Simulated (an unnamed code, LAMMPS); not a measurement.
# Amorphous polyacrylonitrile (as short chains C35N11H39) at 300 K (170 atoms): cheaper and dearer calculations compared, part 2 of 3

Aim: see how far forces, energy, pressure and gap of amorphous polyacrylonitrile (as short chains C35N11H39) at 300 K (170 atoms) move when the settings change, and what each change costs. A setting counts as converged where the r.m.s. difference of forces stays under 1 % of the r.m.s. force.

unnamed code; Kohn-Sham DFT, PBE+D3(BJ), PAW (set soft_2), plane waves.

The cell: 70 C, 22 N and 78 H. The network of contacts between molecules at the start is that of the classical potential that made the cell. The density was typed from a rule of thumb and may lie off the real one at this temperature. Only the Γ point is sampled, in a cell whose shortest periodic width is 12 Å.

So far. Step 4 (Support functions high): Forces differ from the reference by 6.5 meV/Å r.m.s., 0.68 % of their size, within a tolerance of 1 %; the energy by -3.8 meV/atom and the pressure by -0.034 GPa. It took 2.2 min and 19 cycles; the reference's time can't be set against it, since the two runs asked for unlike analyses.

### Step 5. Functional RPBE+D3(BJ)

This functional strengthens the gradient correction of exchange, which tends to weaken binding against PBE. Besides, the parameters of the dispersion term change with the functional.

This step: Kohn-Sham DFT, RPBE+D3(BJ), PAW (set soft_2), plane waves (unnamed code).

The input, input.yaml:

```yaml
crystal:
  lattice:
    - [12.03282, 0.0, 0.0]
    - [0.0, 12.03282, 0.0]
    - [0.0, 0.0, 12.03282]
  atoms:
    [... the 170 atom lines of step 3 ...]
kpoints:
  mp_grid: { grid: [1, 1, 1] }
hamiltonian:
  xc: rpbe
  dispersion: d3bj
scf:
  occupations: { method: fixed }
output:
  forces: true
  stress: true
  populations: true
  dos:
    method: { smearing: { sigma: 0.08 } }
    de: 0.1
    projected: { site_lists: { C: [C], H: [H], "N": ["N"] } }
  eigenvalues: true
```

Command:

```sh
$ dft run input.yaml --threads 8 --pin off --max-ram 15872MiB --backend cpu --events-out ev --progress --plain --runs-dir out
```

Numbers of over 12 decimals in the logs are rounded to 6 here.

Output:

```text
[...]
Crystal: 170 atoms, lattice volume = 1742.217 Å³
Basis set: ecut = 420 eV, 34049 PW (Γ), exchange–correlation on 162×162×162 points (8 copies of the dense FFT grid, shifted against one another)
Bands: 404, of which v1, the nominal top of the filled ones, is band 234 counted from 1 (233 counted from 0)
Symmetry: 1 space group operations
[...]
k-points: 1
[...]
SCF iter   1: F=—  HF=-27408.325756 eV  |F-HF|=—  |Δ(HF+E_count)|=         —  Δρ=6.94e-3  dr2=1.35e0  ethr=1.77e-3  ⟨swp⟩=5.0  Hψ=1405  notcnv=0  defer=166
[...]
SCF iter  10: F=—  HF=-27408.115375 eV  |F-HF|=—  |Δ(HF+E_count)|=   1.45e-7  Δρ=2.66e-6  dr2=1.33e-7  ethr=4.28e-10  ⟨swp⟩=2.0  Hψ=471  notcnv=0  defer=166
SCF iter  11: F=-27408.115375 eV  HF=-27408.115375 eV  |F-HF|=3.51e-8  |Δ(HF+E_count)|=  3.09e-10  Δρ=1.37e-6  dr2=3.99e-8  ethr=2.14e-11  ⟨swp⟩=17.0  Hψ=2770  notcnv=0
SCF 1 converged in 11 iterations: F = -27408.115375 eV  dr2 = 3.99e-8
[...]
SCF converged after 11 iterations
Free energy (F): -27408.115375 eV
[...]
Internal energy: -27408.115375 eV  (E = F + TS)
E sigma→0 (E₀):  -27408.115375 eV
Fermi energy:    -1.049937 eV
[...]
Σ components = -27408.115375   (vs F -27408.115375, Δ=0.00e0)
--- Forces (eV/Å), atoms counted from 1 ---
  atom   1  C      0.16931845    -0.03885455     1.79848541
  atom   2  C     -1.62918464    -0.18937117    -2.76548946
  atom   3  C      0.20847941    -0.04879732     0.47985207
  atom   4  C     -0.17379157    -0.46359033     1.47980397
[...]
atom 170  H     -0.49494066    -1.28006551    -0.33016184
  max |Σ_I F_I| component: 8.89e-5 eV/Å
--- Stress (GPa, compression-positive) ---
        2.096390       0.561332       0.751156
        0.561332       3.720753      -0.163367
        0.751156      -0.163368       2.003920
  P = ⅓ Tr σ = 2.6070 GPa (26.070 kbar)
--- Band table (eV) ---
[...]
--- Löwdin populations: 170 sites ---
  site symbol       q [e]
     0      C      4.4493
     1      C      4.2409
     2      C      4.1152
[...]
169      H      0.8185
  spilling = 0.012451 (of n_electrons = 468.000000)
```

It took 9.4 s on 8 threads of Intel Xeon Platinum 8488C (Sapphire Rapids), shared host; peak memory 2.3 GiB; 68 s of CPU time.

Forces differ from the reference by 97 meV/Å r.m.s., 10.0 % of their size; the gap by +0.10 eV.

### Step 6. Cutoff 600 eV

A higher cutoff tests whether the basis of the reference is converged. It goes from 420 to 600 eV.

This step: Kohn-Sham DFT, PBE+D3(BJ), PAW (set soft_2), plane waves (unnamed code).

input.yaml, the sections that differ from step 5:

```yaml
hamiltonian:
  xc: pbe
  dispersion: d3bj
output:
  forces: true
  stress: true
  populations: intrinsic
  dos:
    method: { smearing: { sigma: 0.1 } }
    de: 0.1
    projected: { site_lists: { C: [C], H: [H], "N": ["N"] } }
  eigenvalues: true
basis:
  ecutwfc: "600 eV"
# crystal, kpoints, scf: as in step 5
```

Output:

```text
[...]
Crystal: 170 atoms, lattice volume = 1742.217 Å³
Basis set: ecut = 600 eV, 57873 PW (Γ), exchange–correlation on 200×200×200 points (8 copies of the dense FFT grid, shifted against one another)
Bands: 404, of which v1, the nominal top of the filled ones, is band 234 counted from 1 (233 counted from 0)
Symmetry: 1 space group operations
[...]
k-points: 1
[...]
SCF iter   1: F=—  HF=-27250.499132 eV  |F-HF|=—  |Δ(HF+E_count)|=         —  Δρ=5.41e-3  dr2=1.07e0  ethr=1.77e-3  ⟨swp⟩=5.0  Hψ=1404  notcnv=0  defer=166
[...]
SCF iter  10: F=—  HF=-27250.285341 eV  |F-HF|=—  |Δ(HF+E_count)|=   7.97e-8  Δρ=2.64e-6  dr2=1.45e-7  ethr=5.20e-10  ⟨swp⟩=2.0  Hψ=470  notcnv=0  defer=165
SCF iter  11: F=-27250.285341 eV  HF=-27250.285341 eV  |F-HF|=9.82e-9  |Δ(HF+E_count)|=   7.37e-8  Δρ=1.26e-6  dr2=3.56e-8  ethr=2.14e-11  ⟨swp⟩=18.0  Hψ=2742  notcnv=0
SCF 1 converged in 11 iterations: F = -27250.285341 eV  dr2 = 3.56e-8
[...]
SCF converged after 11 iterations
Free energy (F): -27250.285341 eV
[...]
Internal energy: -27250.285341 eV  (E = F + TS)
E sigma→0 (E₀):  -27250.285341 eV
Fermi energy:    -1.153967 eV
[...]
Σ components = -27250.285341   (vs F -27250.285341, Δ=0.00e0)
--- Forces (eV/Å), atoms counted from 1 ---
  atom   1  C      0.18841575     0.07225041     1.73337693
  atom   2  C     -1.58080783    -0.33096064    -2.65229081
  atom   3  C      0.05496013    -0.00047443     0.57044592
  atom   4  C     -0.24939440    -0.49612397     1.69656505
[...]
atom 170  H     -0.45754785    -1.32961784    -0.32891385
  max |Σ_I F_I| component: 4.23e-5 eV/Å
--- Stress (GPa, compression-positive) ---
        2.191457       0.637971       0.724375
        0.637970       3.753118      -0.129933
        0.724375      -0.129934       1.858770
  P = ⅓ Tr σ = 2.6011 GPa (26.011 kbar)
--- Band table (eV) ---
[...]
--- intrinsic populations: 170 sites ---
  site symbol       q [e]
     0      C      4.5255
     1      C      4.2975
     2      C      4.1695
[...]
169      H      0.8298
  spilling = 0.000000 (of n_electrons = 468.000000)
```

The job ended after 15 s (8 threads; peak memory 3.7 GiB; 1.8 min of CPU time).

Forces differ from the reference by 5.3 meV/Å r.m.s., 0.55 % of their size, within a tolerance of 1 %; the energy by -3.2 meV/atom and the pressure by -0.023 GPa.

### Step 7. Functional HSE06+D3(BJ)

HSE06 mixes in a quarter of exact exchange at short range, which counters self-interaction, at a higher cost. Besides, the parameters of the dispersion term change with the functional.

This step: Kohn-Sham DFT, HSE06+D3(BJ), PAW (set soft_2), plane waves (unnamed code).

input.yaml, as its differences from that of step 6:

```diff
@@ -10,3 +10,3 @@
 hamiltonian:
-  xc: pbe
+  xc: hse06
   dispersion: d3bj
@@ -17,3 +17,3 @@
   stress: true
-  populations: intrinsic
+  populations: true
   dos:
@@ -23,3 +23 @@
   eigenvalues: true
-basis:
-  ecutwfc: "600 eV"
```

Output:

```text
Warning: output.stress: scf.convergence.dr2_threshold = 1e-7 eV (the SCF's general default) is looser than the 1.6e-9 eV advised for a printed stress (1e-10 eV for each atom of the cell: 170, of which 16 are counted). What an SCF threshold leaves in a stress goes as its square root, and in the free energy as the threshold itself, and one threshold admits the most on a small cell: [...]
Warning: output.stress: scf.exx.energy_threshold = 1e-6 eV is looser than the 1.6e-7 eV advised for a stress under a hybrid functional (1e-8 eV for each atom of the cell: 170, of which 16 are counted). Every SCF of the exchange loop can meet its threshold on dr2 while the loop round them stops early: [...]
[...]
davidson cushion auto → on  (no smearing: the cushion is to keep the highest requested band from converging to the state above it; pin scf.eigensolver.cushion to override)
Crystal: 170 atoms, lattice volume = 1742.217 Å³
Basis set: ecut = 420 eV, 34049 PW (Γ), exchange–correlation on 162×162×162 points (8 copies of the dense FFT grid, shifted against one another)
Bands: 404, of which v1, the nominal top of the filled ones, is band 234 counted from 1 (233 counted from 0)
Symmetry: 1 space group operations
[...]
k-points: 1
[...]
SCF iter   1: F=—  HF=-27248.000017 eV  |F-HF|=—  |Δ(HF+E_count)|=         —  Δρ=5.33e-3  dr2=1.07e0  ethr=1.77e-3  ⟨swp⟩=10.0  Hψ=2193  notcnv=0
[...]
SCF iter   5: F=—  HF=-27247.794445 eV  |F-HF|=—  |Δ(HF+E_count)|=   5.94e-3  Δρ=4.90e-4  dr2=4.65e-3  ethr=1.99e-6  ⟨swp⟩=4.0  Hψ=1100  notcnv=0
SCF iter   6: F=-27247.794928 eV  HF=-27247.794705 eV  |F-HF|=2.22e-4  |Δ(HF+E_count)|=   2.60e-4  Δρ=1.65e-4  dr2=2.88e-4  ethr=9.94e-7  ⟨swp⟩=4.0  Hψ=1045  notcnv=0
SCF 1 stopped early in 6 iterations: F = -27247.794928 eV  dr2 = 2.88e-4
[...]
Exchange kernel: α = 0.2500, screened, ω = 0.2079 Å⁻¹, Wigner–Seitz truncation, v(0) = 980.1336 eV·Å³, q-mesh 1×1×1, nearest image of the exchange supercell L = 12.03 Å, pair-density grid 60×60×60, without the augmentation charges, whose exchange is taken in its separable form (sized by the pseudopotential files, [...]
Frozen-core exchange: fock
SCF iter   1: F=—  HF=-27247.890548 eV  |F-HF|=—  |Δ(HF+E_count)|=         —  Δρ=6.24e-3  dr2=4.10e-1  ethr=6.16e-7  ⟨swp⟩=10.0  Hψ=2535  notcnv=0
[...]
SCF iter   8: F=—  HF=-27247.860625 eV  |F-HF|=—  |Δ(HF+E_count)|=   1.10e-4  Δρ=4.12e-5  dr2=5.29e-5  ethr=1.16e-7  ⟨swp⟩=5.0  Hψ=1003  notcnv=0
SCF iter   9: F=-27247.860634 eV  HF=-27247.860677 eV  |F-HF|=4.31e-5  |Δ(HF+E_count)|=   5.21e-5  Δρ=4.54e-5  dr2=5.11e-5  ethr=5.75e-9  ⟨swp⟩=7.0  Hψ=1247  notcnv=0
SCF 2 stopped early in 9 iterations: F = -27247.860634 eV  dr2 = 5.11e-5
  Residual-converged pass: ⟨swp⟩=3.0  Hψ=904  notcnv=0  max |occ|·‖R‖ = 5.2e-6 eV (tolerance 6.7e-6 eV)  dr2=5.11e-5  dr2_onsite=1.04e-6  max |Δocc| = 0.0e0
[...]
hybrid outer 1: dexx = +1.278e-1 eV, tail = 1.45e-4 eV
[...]
Frozen-core exchange: fock
SCF iter   1: F=—  HF=-27247.860509 eV  |F-HF|=—  |Δ(HF+E_count)|=         —  Δρ=2.99e-5  dr2=1.99e-5  ethr=1.55e-7  ⟨swp⟩=6.0  Hψ=944  notcnv=0
[...]
SCF iter   5: F=—  HF=-27247.860507 eV  |F-HF|=—  |Δ(HF+E_count)|=   1.69e-8  Δρ=1.35e-6  dr2=2.10e-8  ethr=1.89e-11  ⟨swp⟩=10.0  Hψ=1146  notcnv=0
SCF iter   6: F=-27247.860507 eV  HF=-27247.860507 eV  |F-HF|=7.35e-10  |Δ(HF+E_count)|=   3.13e-9  Δρ=3.75e-7  dr2=1.45e-9  ethr=4.31e-12  ⟨swp⟩=11.0  Hψ=1067  notcnv=0
SCF 3 converged in 6 iterations: F = -27247.860507 eV  dr2 = 1.45e-9
[...]
hybrid outer 2: dexx = +2.646e-6 eV, tail = 5.73e-9 eV, Δε = 1.76e-3 eV (about 1.50e-5 eV left of the loop's levels), ΔF = 4.44e-3 eV/Å (tail 1.32e-4)
hybrid SCF converged: 2 outer / 15 inner (+6 warm-up), last move |dexx| = 2.65e-6 eV, tail = 5.73e-9 eV
[...]
Free energy (F): -27247.860507 eV
Frozen-core exchange: fock
[...]
Internal energy: -27247.860507 eV  (E = F + TS)
E sigma→0 (E₀):  -27247.860507 eV
Fermi energy:    -2.043149 eV
[...]
Σ components = -27247.860507   (vs F -27247.860507, Δ=3.64e-12)
--- Forces (eV/Å), atoms counted from 1 ---
  atom   1  C      0.17657946     0.05705452     1.85072940
  atom   2  C     -1.65609149    -0.31771508    -2.73680904
  atom   3  C      0.10787058     0.00225660     0.49769700
  atom   4  C     -0.86357674    -0.75053551     2.89508057
[...]
atom 170  H     -0.49343703    -1.12329344    -0.26361402
  max |Σ_I F_I| component: 1.71e-4 eV/Å
--- Stress (GPa, compression-positive) ---
       -0.211146       0.913235       0.607477
        0.913234       1.362611       0.048291
        0.607477       0.048291      -1.393142
  P = ⅓ Tr σ = -0.0806 GPa (-0.806 kbar)
--- Band table (eV) ---
[...]
--- Löwdin populations: 170 sites ---
  site symbol       q [e]
     0      C      4.4559
     1      C      4.2450
     2      C      4.1174
[...]
169      H      0.8187
  spilling = 0.012179 (of n_electrons = 468.000000)
```

The job ended after 2.5 min (8 threads; peak memory 5.8 GiB; 19 min of CPU time).

The program notes that the exchange threshold is loose for the stress and the SCF threshold is loose for the stress.

Forces differ from the reference by 448 meV/Å r.m.s., 46 % of their size; the pressure by -2.7 GPa and the gap by +1.4 eV. It took 2.5 min and 21 cycles; the reference's time can't be set against it, since the two runs asked for unlike analyses.

Read from the output:

| Property | Result |
| --- | --- |
| free energy | -27247.8605 eV |
| free energy per atom | -160.2815 eV/atom |
| SCF cycles | 21 |
| pressure | -0.08056 GPa |
| r.m.s. force component | 1.078 eV/Å |
| longest force | 5.359 eV/Å |
| Fermi energy | -2.043 eV |
| gap (highest filled to lowest empty level) | 6.637 eV |
| spilling of the projection | 0.01218 |

Length of the force by element and coordination:

```
element  coordination  atoms  mean length of the force (eV/Å)  spread  least  most
      C           all     70                             2.05    1.15  0.378  5.36
      C             2     22                             2.12    1.32  0.547  5.36
      C             4     48                             2.01    1.05  0.378  5.14
      H           all     78                             1.03   0.528  0.207  3.27
      N           all     22                             1.87    1.07  0.202  3.98
```

Löwdin charges by element and coordination (they lack the spilled electrons, 0.034 e an atom on average):

```
element  coordination  atoms  mean charge (e)  spread   least    most
      C           all     70          -0.0808   0.205  -0.456   0.236
      C             2     22            0.201  0.0151   0.177   0.236
      C             4     48           -0.210   0.091  -0.456  -0.116
      H           all     78            0.206  0.0215   0.151   0.258
      N           all     22           -0.213  0.0217  -0.270  -0.182
```

Density of states as counts of states in windows of 1 eV (from the Fermi level), total and the larger projections:

```
from (eV)  to (eV)  total   C p   N p  H s  C s
      -10       -9   11.0   5.0   0.0  2.1  3.6
       -9       -8    6.7   3.4   0.0  1.4  1.5
       -8       -7   15.9  11.2   0.2  2.5  1.3
       -7       -6   24.0  17.6   0.4  3.5  1.8
       -6       -5   22.2  16.5   0.6  3.2  1.4
       -5       -4   34.4  23.1   2.3  6.1  1.8
       -4       -3   49.7  27.3   8.1  9.5  1.9
       -3       -2   65.5  26.5  22.5  8.2  0.9
       -2       -1   75.1  35.1  28.7  7.7  0.7
       -1        0   37.9  19.0  13.7  4.4  0.3
        0        1    0.6   0.3   0.2  0.1  0.0
        1        5    0.0   0.0   0.0  0.0  0.0
```

With fixed occupations the program's Fermi level is the highest filled level; weight inside the gap is the broadening of levels at its edges.

Between -19 and -10 eV lie 125 more states.

The levels nearest the highest filled one (over half full), pooled over k-points and spins:

```
level less the highest filled one (eV)  occupation
                                -0.490           2
                                -0.361           2
                                -0.311           2
                                -0.225           2
                                -0.121           2
                                     0           2
                                  6.64           0
                                  6.97           0
                                  7.11           0
                                  7.17           0
                                  7.18           0
                                  7.24           0
```

### Step 8. Cost against change

Each row is set against the plane-wave reference (Kohn-Sham DFT, PBE+D3(BJ), PAW (set soft_2), plane waves; r.m.s. force component 0.967 eV/Å). Energies are set beside the reference only for runs with its functional, potentials and electron count. The program adds a Pulay correction for the finite basis to its stress, so pressure follows the cutoff otherwise than in a code without one. Times are for 8 threads of Intel Xeon Platinum 8488C (Sapphire Rapids), shared host. The reference's time includes ELF and grids, which some other runs skip.

```
                    run  Δ force, r.m.s. (meV/Å)  share of r.m.s. force (%)  Δ energy (meV/atom)  Δ pressure (GPa)  Δ gap (eV)  cycles     time  host memory (GiB)
              reference                        -                          -                    -                 -           -      11     11 s                2.3
 support functions high                     6.53                      0.675                -3.78           -0.0343           0      19  2.2 min                5.6
 functional RPBE+D3(BJ)                     96.6                       9.99                    -           -0.0167       0.101      11    9.4 s                2.3
          cutoff 600 eV                     5.34                      0.553                -3.18           -0.0226           0      11     15 s                3.7
functional HSE06+D3(BJ)                      448                       46.3                    -             -2.70        1.43      21  2.5 min                5.8
```

(Part 2 of 3 ends here.)

[Logs are printed without paths, hosts, clocks, repeated set-up lines and the standing remarks that a program may print on its own settings, such as how far it seeks lower states.]

[Hosts, paths, dates, database ids (printed as entryN), source tags and the programs' standing remarks are cut or masked in the printed files.]
